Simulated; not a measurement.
## linear Ag chain under tension and compression

Aim: how do moment and conductance of the linear Ag chain follow its length?

Method: DFT LDA, plane waves, PAW; relaxation of a chain's period, in the first sound run; inputs show where later runs differ.

## 1. Set-up

The cell holds 1 atom: 1 Ag. Its edges and angles: a = 7.500 Å, b = 7.500 Å, c = 2.697 Å, α = 90.0°, β = 90.0°, γ = 90.0°. Vacuum lies along a and b. The structure's axis is c.

As a file:

```cif
data_structure
_symmetry_space_group_name_H-M 'P 1'
_symmetry_Int_Tables_number 1
_cell_length_a 7.5000
_cell_length_b 7.5000
_cell_length_c 2.6970
_cell_angle_alpha 90.000
_cell_angle_beta 90.000
_cell_angle_gamma 90.000
_cell_volume 151.71
loop_
_atom_site_label
_atom_site_type_symbol
_atom_site_fract_x
_atom_site_fract_y
_atom_site_fract_z
_atom_site_occupancy
Ag1 Ag 0.50000 0.50000 0.00000 1
```

## 2. Relaxing the period

Band widths follow the bond lengths, so the chain is relaxed first. The atoms and the third cell vector are free; the box across stays fixed as vacuum. Moments are seeded so that a magnetic state can form if it lies lower. A Fermi-Dirac smearing is set since the result may be a metal. The pressure printed is a third of the stress's trace over the whole box, vacuum included; only the stress along the axis is relaxed.

Contents of input.yaml:

```yaml
crystal:
  lattice:
    - [7.5, 0.0, 0.0]
    - [0.0, 7.5, 0.0]
    - [0.0, 0.0, 2.697]
  atoms:
    - { symbol: Ag, position: [0.5, 0.5, 0.0], spin: 0.5 }
magnetization:
  spin_polarized: true
kpoints:
  mp_grid: { grid: [1, 1, 30] }
scf:
  occupations: { method: fermi_dirac, width: 0.05 }
hamiltonian:
  xc: lda
relax:
  cell: { fix: [a, b, alpha, beta, gamma] }
  max_steps: 60
```

Launch:

```console
dft run input.yaml --threads 4 --pin off --max-ram 8192MiB --backend cpu --events-out ev --progress --plain --runs-dir out
```

Numbers of over 12 decimals in the logs are rounded to 6 here.

Output:

```text
Engine: dft, aarch64-unknown-linux-gnu
Pseudopotentials: kind: paw
Pseudopotential: Ag, paw, valence charge 19, recommended cutoff 420 eV (normal), Ag.paw
Functional definition: SPW92
  exchange = slater_x
  correlation = pw_c
Crystal: 1 atoms, lattice volume = 151.706 Å³
Basis set: ecut = 420 eV, 3017 PW (Γ)
Bands: 14, of which v1, the nominal top of the filled ones, is band 10 counted from 1 (9 counted from 0)
Symmetry: 16 space group operations
Space group: P4/mmm (ITA 123), of the structure as read, at distance tolerance 5.3e-5 Å
Magnetic group: BNS 123.339 (UNI 999), of the structure as read, at distance tolerance 5.3e-5 Å
k-points: 16 of 30
Non-local potential: Ag, projectors of the file, l = 0: 3, l = 1: 2, l = 2: 2, l = 3: 1
PAW form: soft (Blöchl's): semilocal exchange-correlation on the pseudo side does not see the compensation charge
PAW frozen core: Ag, regenerated for the run's functional, and the local potential with it (the file was generated under x = pbe(κ = 0.804, μ = 0.219515), c = pbe(β = 0.066725))
PAW one-centre angular grid: Ag, 590 points (default); XC on 64 Gauss nodes
Initial density: superposition of atomic densities (neutral atoms: chi_scale 0, normalization atom)
Starting moments: Σ|m| = 0.5 μB on 1 of 1 site
Initial wavefunctions: pseudopotential atomic-orbital guess
Functional: x = slater, c = lda
iter 1 solved again at ethr=7.70e-4 eV; its pass at ethr=3.10e-3 eV (dr2=1.46e-1 eV) is discarded
SCF iter   1: F=—  HF=-7456.080199 eV  |F-HF|=—  |Δ(HF+E_count)|=         —  Δρ=1.58e-2 (↑1.58e-2 ↓7.75e-3)  dr2=1.50e-1  dr2_m=1.80e-1  M=0.013 μB ∫|m|=0.036 μB  β_m=0.30  ethr=7.70e-4  ⟨swp⟩=1.0  Hψ=2907  notcnv=0
preconditioner: auto → Resta (q_TF=auto, 1.930 Å⁻¹)  ε∞=2.6  [insulator: Δε(μ)=0.206 eV  Ē_g=7.850 eV  σ=0.050 eV  W_gap=0.77  n_scr=20 (ndim 8)  ℏωp=10.0 eV  f_vac=0.721  D(μ)=0.31/eV (n_scr^D=0)  ε∞_Penn≈2.6  vacuum switching on, ρ_ref=4.5e-3 e/Å³]
spin=Collinear: Resta preconditioning applied to the charge; magnetization (m = ρ↑ − ρ↓) channel mixes plain (no charge-response kernel on spin).
SCF iter   2: F=—  HF=-7456.062844 eV  |F-HF|=—  |Δ(HF+E_count)|=   1.74e-2  Δρ=9.45e-3 (↑9.45e-3 ↓7.38e-3)  dr2=2.19e-2  dr2_m=9.35e-2  M=0.008 μB ∫|m|=0.026 μB  β_m=0.30  ethr=7.70e-4  ⟨swp⟩=2.3  Hψ=703  notcnv=0
SCF iter   3: F=—  HF=-7456.067465 eV  |F-HF|=—  |Δ(HF+E_count)|=   4.62e-3  Δρ=6.15e-3 (↑5.84e-3 ↓6.15e-3)  dr2=3.84e-3  dr2_m=4.83e-2  M=0.005 μB ∫|m|=0.019 μB  β_m=0.30  ethr=1.15e-4  ⟨swp⟩=2.2  Hψ=768  notcnv=0
SCF iter   4: F=—  HF=-7456.071370 eV  |F-HF|=—  |Δ(HF+E_count)|=   3.90e-3  Δρ=4.24e-3 (↑4.23e-3 ↓4.24e-3)  dr2=1.44e-4  dr2_m=2.49e-2  M=0.003 μB ∫|m|=0.015 μB  β_m=0.30  ethr=2.02e-5  ⟨swp⟩=2.0  Hψ=751  notcnv=0
SCF iter   5: F=—  HF=-7456.073828 eV  |F-HF|=—  |Δ(HF+E_count)|=   2.46e-3  Δρ=3.06e-3 (↑3.06e-3 ↓3.03e-3)  dr2=7.40e-5  dr2_m=1.29e-2  M=0.002 μB ∫|m|=0.011 μB  β_m=0.30  ethr=7.56e-7  ⟨swp⟩=2.0  Hψ=594  notcnv=0
SCF iter   6: F=—  HF=-7456.075083 eV  |F-HF|=—  |Δ(HF+E_count)|=   1.26e-3  Δρ=2.19e-3 (↑2.19e-3 ↓2.19e-3)  dr2=1.50e-6  dr2_m=6.67e-3  M=0.001 μB ∫|m|=0.008 μB  β_m=0.30  ethr=3.90e-7  ⟨swp⟩=2.3  Hψ=671  notcnv=0
SCF iter   7: F=—  HF=-7456.075728 eV  |F-HF|=—  |Δ(HF+E_count)|=   6.45e-4  Δρ=1.58e-3 (↑1.58e-3 ↓1.58e-3)  dr2=6.69e-7  dr2_m=3.46e-3  M=0.001 μB ∫|m|=0.006 μB  β_m=0.30  ethr=7.89e-9  ⟨swp⟩=3.2  Hψ=922  notcnv=0
Mixer restart at iter 7: flushing history
spin-set hold released at iteration 7 (site moments contracting): the magnetisation degrees of freedom join the quasi-Newton model from the next iteration; the mixer history was flushed
SCF iter   8: F=—  HF=-7456.076059 eV  |F-HF|=—  |Δ(HF+E_count)|=   3.31e-4  Δρ=1.14e-3 (↑1.14e-3 ↓1.13e-3)  dr2=3.77e-7  dr2_m=1.79e-3  M=0.001 μB ∫|m|=0.005 μB  β_m=0.65  ethr=3.52e-9  ⟨swp⟩=3.4  Hψ=948  notcnv=0
SCF iter   9: F=—  HF=-7456.076410 eV  |F-HF|=—  |Δ(HF+E_count)|=   3.51e-4  Δρ=1.37e-5 (↑1.26e-5 ↓1.37e-5)  dr2=1.86e-8  dr2_m=2.37e-7  M=-0.000 μB ∫|m|=0.000 μB  β_m=0.82  ethr=5.26e-10  ⟨swp⟩=3.0  Hψ=1908  notcnv=0
SCF iter  10: F=—  HF=-7456.076410 eV  |F-HF|=—  |Δ(HF+E_count)|=   3.97e-7  Δρ=5.36e-6 (↑5.36e-6 ↓3.10e-6)  dr2=1.05e-8  dr2_m=2.36e-8  M=-0.000 μB ∫|m|=0.000 μB  β_m=0.91  ethr=9.78e-11  ⟨swp⟩=3.6  Hψ=1267  notcnv=0
SCF iter  11: F=—  HF=-7456.076410 eV  |F-HF|=—  |Δ(HF+E_count)|=   4.53e-8  Δρ=2.89e-6 (↑2.17e-6 ↓2.89e-6)  dr2=3.20e-8  dr2_m=2.76e-10  M=-0.000 μB ∫|m|=0.000 μB  β_m=0.69  ethr=5.54e-11  ⟨swp⟩=3.5  Hψ=1256  notcnv=0
SCF iter  12: F=—  HF=-7456.076410 eV  |F-HF|=—  |Δ(HF+E_count)|=   9.65e-9  Δρ=1.55e-7 (↑1.55e-7 ↓1.01e-7)  dr2=3.81e-11  dr2_m=1.93e-11  M=-0.000 μB ∫|m|=0.000 μB  β_m=0.84  ethr=5.54e-11  ⟨swp⟩=3.4  Hψ=1209  notcnv=0
SCF iter  13: F=-7456.076410 eV  HF=-7456.076410 eV  |F-HF|=2.73e-12  |Δ(HF+E_count)|=  6.00e-11  Δρ=1.36e-8 (↑1.01e-8 ↓1.36e-8)  dr2=1.07e-12  dr2_m=8.67e-14  M=0.000 μB ∫|m|=0.000 μB  ethr=1.00e-12  ⟨swp⟩=2.0  Hψ=806  notcnv=0
WARN: the starting moments were not kept: the SCF closed with an absolute magnetisation of 8.9e-8 μB, where they sum to 0.5 μB in size (1 site). That is at most 0.1 of that sum. Measured as dr2_m measures the in/out step, that magnetisation stands 3.0e-15 eV from none, at or under the dr2_threshold of 1.0e-7 eV: it is no larger than a step whose dr2_m would equal this threshold. The system may hold no moment; this SC [...]
SCF 1 converged in 13 iterations: F = -7456.076410 eV  dr2 = 1.07e-12
  greatest PAW one-centre occupation: 1.002 electrons in one spin orbital (limit 2), on the Ag atom at site 0 (counted from 0), in its partial waves of l = 0
relax step   1: F+E_penalty+E_count = -7456.07641025 eV  Δ(F+E_penalty+E_count) = +0.000e0 eV  max|allowed force component| = 0.000e0 eV/Å  Δτ_max = 0.0000 Å  P = -0.700 GPa  Ω = 151.706 Å³  fix = [a, b, alpha, beta, gamma]  reactions: a -0.129, b -0.129 GPa  (13 SCF iters, dr2 threshold 1.00e-7 eV, accepted)
Crystal: 1 atoms, lattice volume = 146.841 Å³
Basis set: ecut = 420 eV, 2897 PW (Γ)
Initial density: handed on by an earlier stage of this run
Starting moments: Σ|m| = 0.5 μB on 1 of 1 site; this step starts from the density that it was given
Initial wavefunctions: those handed on with the density
iter 1 solved again at ethr=4.17e-6 eV; its pass at ethr=3.10e-3 eV (dr2=7.92e-4 eV) is discarded
SCF iter   1: F=—  HF=-7456.120399 eV  |F-HF|=—  |Δ(HF+E_count)|=         —  Δρ=6.81e-4 (↑6.81e-4 ↓2.96e-4)  dr2=8.58e-4  dr2_m=1.57e-4  M=0.000 μB ∫|m|=0.001 μB  β_m=0.30  ethr=4.17e-6  ⟨swp⟩=2.0  Hψ=3060  notcnv=0
[...]
SCF iter   3: F=—  HF=-7456.129041 eV  |F-HF|=—  |Δ(HF+E_count)|=   1.19e-5  Δρ=1.85e-4 (↑1.85e-4 ↓1.25e-4)  dr2=2.47e-5  dr2_m=2.03e-5  M=0.000 μB ∫|m|=0.001 μB  β_m=0.60  ethr=8.97e-7  ⟨swp⟩=2.2  Hψ=583  notcnv=0
SCF iter   4: F=—  HF=-7456.129047 eV  |F-HF|=—  |Δ(HF+E_count)|=   6.30e-6  Δρ=1.12e-5 (↑1.12e-5 ↓8.36e-6)  dr2=9.59e-7  dr2_m=4.61e-8  M=0.000 μB ∫|m|=0.000 μB  β_m=0.80  ethr=1.30e-7  ⟨swp⟩=2.2  Hψ=725  notcnv=0
iter 5 did not close the SCF: its close was put off for a magnetic moment that had not settled (scf_convergence_deferred on its scf_iter line)
SCF iter   5: F=-7456.129047 eV  HF=-7456.129047 eV  |F-HF|=8.78e-9  |Δ(HF+E_count)|=   1.91e-7  Δρ=3.13e-6 (↑2.34e-6 ↓3.13e-6)  dr2=4.13e-8  dr2_m=8.20e-10  M=-0.000 μB ∫|m|=0.000 μB  β_m=0.90  ethr=5.26e-10  ⟨swp⟩=4.0  Hψ=1362  notcnv=0
iter 6 did not close the SCF: its close was put off for a magnetic moment that had not settled (scf_convergence_deferred on its scf_iter line)
SCF iter   6: F=-7456.129047 eV  HF=-7456.129047 eV  |F-HF|=2.45e-10  |Δ(HF+E_count)|=   1.73e-8  Δρ=3.38e-7 (↑3.38e-7 ↓2.02e-7)  dr2=1.87e-10  dr2_m=4.46e-11  M=-0.000 μB ∫|m|=0.000 μB  β_m=0.95  ethr=2.17e-10  ⟨swp⟩=1.7  Hψ=1336  notcnv=0
SCF iter   7: F=-7456.129047 eV  HF=-7456.129047 eV  |F-HF|=1.82e-12  |Δ(HF+E_count)|=  2.82e-10  Δρ=3.48e-8 (↑2.51e-8 ↓3.48e-8)  dr2=1.35e-12  dr2_m=6.72e-13  M=-0.000 μB ∫|m|=0.000 μB  ethr=1.00e-12  ⟨swp⟩=1.0  Hψ=1170  notcnv=0
the starting moments were not kept: the SCF closed with an absolute magnetisation of 1.8e-7 μB, where they sum to 0.5 μB in size (1 site). That is at most 0.1 of that sum. Measured as dr2_m measures the in/out step, that magnetisation stands 1.3e-14 eV from none, at or under the dr2_threshold of 1.0e-7 eV: it is no larger than a step whose dr2_m would equal this threshold.
SCF 3 converged in 7 iterations: F = -7456.129047 eV  dr2 = 1.35e-12
relax step   3: F+E_penalty+E_count = -7456.12904711 eV  Δ(F+E_penalty+E_count) = -8.790e-3 eV  max|allowed force component| = 0.000e0 eV/Å  Δτ_max = 0.0000 Å  P = +0.107 GPa  Ω = 141.415 Å³  energy of the carried Pulay correction = +1.936e-4 eV  fix = [a, b, alpha, beta, gamma]  reactions: a -0.130, b -0.130 GPa  (7 SCF iters, dr2 threshold 1.00e-7 eV, accepted)
[...]
relax step   4: F+E_penalty+E_count = -7456.13209602 eV  Δ(F+E_penalty+E_count) = -3.049e-3 eV  max|allowed force component| = 0.000e0 eV/Å  Δτ_max = 0.0000 Å  P = -0.081 GPa  Ω = 143.102 Å³  energy of the carried Pulay correction = +1.611e-4 eV  fix = [a, b, alpha, beta, gamma]  reactions: a -0.130, b -0.130 GPa  (6 SCF iters, dr2 threshold 1.00e-7 eV, accepted)
Initial wavefunctions: pseudopotential atomic-orbital guess (no wavefunctions were taken with the density)
iter 1 solved again at ethr=2.75e-7 eV; its pass at ethr=3.10e-3 eV (dr2=5.22e-5 eV) is discarded
SCF iter   1: F=—  HF=-7456.131871 eV  |F-HF|=—  |Δ(HF+E_count)|=         —  Δρ=2.46e-5 (↑2.46e-5 ↓2.46e-5)  dr2=4.68e-7  dr2_m=5.16e-12  M=0.000 μB ∫|m|=0.000 μB  β_m=0.30  ethr=2.75e-7  ⟨swp⟩=3.0  Hψ=3546  notcnv=0
preconditioner: auto → Resta (q_TF=auto, 1.949 Å⁻¹)  ε∞=2.5  [insulator: Δε(μ)=0.358 eV  Ē_g=8.525 eV  σ=0.050 eV  W_gap=0.95  n_scr=20 (ndim 8)  ℏωp=10.3 eV  f_vac=0.732  D(μ)=0.14/eV (n_scr^D=0)  ε∞_Penn≈2.5  vacuum switching on, ρ_ref=5.3e-3 e/Å³]
spin=Collinear: Resta preconditioning applied to the charge; magnetization (m = ρ↑ − ρ↓) channel mixes plain (no charge-response kernel on spin).
SCF iter   2: F=—  HF=-7456.131881 eV  |F-HF|=—  |Δ(HF+E_count)|=   9.63e-6  Δρ=1.66e-5 (↑1.66e-5 ↓1.66e-5)  dr2=1.94e-7  dr2_m=2.83e-12  M=0.000 μB ∫|m|=0.000 μB  β_m=0.52  ethr=2.46e-9  ⟨swp⟩=2.6  Hψ=722  notcnv=0
SCF iter   3: F=—  HF=-7456.131881 eV  |F-HF|=—  |Δ(HF+E_count)|=   6.75e-8  Δρ=4.19e-6 (↑4.19e-6 ↓4.18e-6)  dr2=1.17e-8  dr2_m=2.87e-13  M=0.000 μB ∫|m|=0.000 μB  β_m=0.54  ethr=1.02e-9  ⟨swp⟩=2.0  Hψ=714  notcnv=0
SCF iter   4: F=—  HF=-7456.131881 eV  |F-HF|=—  |Δ(HF+E_count)|=   5.59e-9  Δρ=3.85e-7 (↑3.84e-7 ↓3.85e-7)  dr2=1.63e-10  dr2_m=1.77e-14  M=0.000 μB ∫|m|=0.000 μB  β_m=0.74  ethr=6.18e-11  ⟨swp⟩=2.0  Hψ=736  notcnv=0
SCF iter   5: F=-7456.131881 eV  HF=-7456.131881 eV  |F-HF|=1.82e-12  |Δ(HF+E_count)|=  6.91e-11  Δρ=2.04e-8 (↑2.02e-8 ↓2.04e-8)  dr2=6.85e-13  dr2_m=3.93e-16  M=0.000 μB ∫|m|=0.000 μB  ethr=1.00e-12  ⟨swp⟩=3.6  Hψ=1886  notcnv=0
the starting moments were not kept: the SCF closed with an absolute magnetisation of 5.7e-9 μB, where they sum to 0.5 μB in size (1 site). That is at most 0.1 of that sum. Measured as dr2_m measures the in/out step, that magnetisation stands 1.1e-17 eV from none, at or under the dr2_threshold of 1.0e-11 eV: it is no larger than a step whose dr2_m would equal this threshold.
SCF 5 converged in 5 iterations: F = -7456.131881 eV  dr2 = 6.85e-13
relax step   5: F+E_penalty+E_count = -7456.13188061 eV  Δ(F+E_penalty+E_count) = +2.154e-4 eV  max|allowed force component| = 0.000e0 eV/Å  Δτ_max = 0.0000 Å  P = -0.080 GPa  Ω = 143.102 Å³  fix = [a, b, alpha, beta, gamma]  reactions: a -0.130, b -0.130 GPa  stress off target by 1.86e-2 GPa on what of the cell is left free  SCF on the basis re-selected at this cell (its energy is not comparable with the rows above)  (5 SCF iters)
basis re-selected at this cell: Δ(F+E_penalty+E_count) = +2.154e-4 eV, ΔP = +0.001 GPa vs the last step (what re-selecting the basis moved, of the pressure what is left beyond the Pulay correction that the steps carried, after the strain that the cell walked since its last selection, with what the two solves' SCF thresholds leave and, on support functions, any second-order correction that the steps lacked; it is no measure of the basis error at this ecutwfc). The dense FFT grid was sized anew with the basis: this SCF ran on 54×54×18 points, the steps before it on 54×54×20, so part of this shift can come from that change (see relax.cell in the input reference). [rest of the remark cut]
SCF converged after 5 iterations
Magnetization: 0.0000 μB (9.5000 up, 9.5000 down)
Absolute magnetization: 0.0000 μB (∫|ρ↑−ρ↓|, with the PAW one-centre terms)
Spin contamination: 0.0000 ħ² per cell (⟨S²⟩ above its minimum at these occupations)
Per-site moments (μB) at R_I (Å): [(-1.2401629359938785e-9, 1.049414)]
Free energy (F): -7456.131881 eV
Harris-Foulkes:  -7456.131881 eV  (|F-HF|=1.82e-12)
Internal energy: -7456.130209 eV  (E = F + TS)
E sigma→0 (E₀):  -7456.131045 eV
Entropy (-TS):   -0.001671 eV (-1.671 meV/atom)
Fermi energy:    -2.930117 eV
--- Per-component energies (eV) ---
  E_band       = -587.114920
  E_kinetic    = 528.867679
  E_local      = -6273.860218  (includes V_loc(G=0)·N_el)
  E_nonlocal   = 88.576508
  E_hartree    = 2859.163374
  E_xc         = -181.036814
  E_vxc        = -231.151123  (∫ρ·V_xc dr)
  E_paw        = -3772.982172  (= ΣΔE_a)
  E_vpaw       = -417.874811  (= ΣTr[D̂ρ^β])
  E_aug_tail   = 0.000256  (compensation charges beyond the density's cutoff)
  E_ewald      = -705.583631
  E_core_change = 0.724807  (= ΣΔE_core)
  E_smearing   = -0.001671  (= −TS)
  E_closure    = -0.000000  (closes the sum)
  Σ components = -7456.131881   (vs F -7456.131881, Δ=0.00e0)
--- Forces (eV/Å), atoms counted from 1 ---
  atom   1  Ag     0.00000000     0.00000000     0.00000000
  max |Σ_I F_I| component: 2.52e-29 eV/Å
--- Stress (GPa, compression-positive) ---
       -0.129553       0.000000       0.000000
        0.000000      -0.129553      -0.000000
        0.000000      -0.000000       0.018643
  P = ⅓ Tr σ = -0.0802 GPa (-0.802 kbar)
--- Relaxed structure (4 steps of the walk, 4 accepted, 1 SCFs on fresh bases) ---
  F+E_penalty+E_count = -7456.13188061 eV   max|allowed force component| = 0.000e0 eV/Å   (the final SCF, on the basis selected at the relaxed cell)
  cell:  # Å, volume = 143.1020 Å³
    - [7.5, 0, 0]
    - [0, 7.5, 0]
    - [0, 0, 2.544035]
  atoms:
    - { symbol: Ag, position: [0.5, 0.5, 0.0] }
```

The job ended after 6.7 s (4 threads of Arm Neoverse V1, shared host; peak memory 0.37 GiB; 22 s of CPU time).

Relaxation path:

| step | energy less that of the first step (eV) | largest force component (eV/Å) | pressure (GPa) | volume (Å³) |
| --- | --- | --- | --- | --- |
| 1 | 0.0000 | 0.0000 | -0.70 | 151.71 |
| 2 | -0.0438 | 0.0000 | -0.41 | 146.84 |
| 3 | -0.0526 | 0.0000 | 0.11 | 141.41 |
| 4 | -0.0557 | 0.0000 | -0.08 | 143.10 |
| 5* | -0.0555 | 0.0000 | -0.08 | 143.10 |

Relaxation steps marked * repeat the geometry before them on a plane-wave basis chosen anew for their cell, so energy and pressure can jump there.

| cell as run | before | after | change |
| --- | --- | --- | --- |
| c (Å) | 2.697 | 2.544 | -5.7 % |

Final coordinates:

```
Ag
1.0
     7.50000    0.00000    0.00000
     0.00000    7.50000    0.00000
     0.00000    0.00000    2.54403
Ag
1
Direct
  0.50000 0.50000 0.00000
```

Numbers from this step:

- energy at zero smearing: -7456.1310 eV
- cell length along the wire: 2.544 Å

The cell's length comes to 2.544 Å with no moment.

(Part 1 of 3 ends here.)

[Logs are printed without paths, hosts, clocks, repeated set-up lines and the standing remarks that a program may print on its own settings, such as how far it seeks lower states.]

[Hosts, paths, dates, database ids (printed as entryN), source tags and the programs' standing remarks are cut or masked in the printed files.]
